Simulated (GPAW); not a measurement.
O on a C site in C monolayer: the O K absorption edge. The cell holds 18 atoms: 1 O and 17 C. Its edges and angles: a = 7.380 Å, b = 7.380 Å, c = 10.400 Å, α = 90.0°, β = 90.0°, γ = 120.0°. It derives from C. O on a C site, neutral, in a 18-site supercell of C monolayer, atoms relaxed. Vacuum lies along c. The calculation used X-ray absorption from dipole matrix elements to empty bands, plane-wave PAW PBE (and 2 further levels or steps) in GPAW 26.7.0, with absorber element O, edge K, core hole XCH, cutoff 450 eV, 4×4×1 k-mesh, smearing width 0.1 eV, charge keyword -1 e, hole distance 7.38 Å, k mesh spectrum 5×5×1, empty bands 139, core width tabulated 0.1559 eV in one of its runs. The absorber and edge are O K, atom 1 of the ground-state input (counted from 1), the surroundings are 3 C at 1.49 Å (trigonal planar; the defect atom itself) and the highest intensity below 16 eV is 2.2 eV above the zero, height 8.75. The photon energy of the zero, with the added terms is 535.8 eV (raw 544.7 eV; uncertain by a few eV). It took 7 runs, 17 min in all on 4 MPI ranks of Arm Neoverse V2, shared host (the runs of this entry). The O K edge of atom 1, with 3 C at 1.49 Å (trigonal planar; the defect atom itself), has its highest intensity of the first 16 eV at 2.2 eV above the zero, near 538 eV in photon energy (uncertain by a few eV), 8.7 times the mean level of the first 19 eV (Gaussian full width 0.9 eV up to 4 eV, rising linearly to 3.5 eV at 25 eV). The C K spectra of the 2 sites differ in shape by up to 66 % r.m.s. after the best shift, and their zeros spread over 1.34 eV.

[Hosts, paths, dates, database ids (printed as entryN), source tags and the programs' standing remarks are cut or masked in the printed files.]

[Lists of maxima count a maximum above −3 eV only where it reaches 4 % of the highest in the window and stands out from its surroundings by 2 % of it (1.5 % where it reaches 55 %); shoulders and weaker maxima are passed over, and of the rest the first, up to two pre-edge ones and the few strongest are named.]
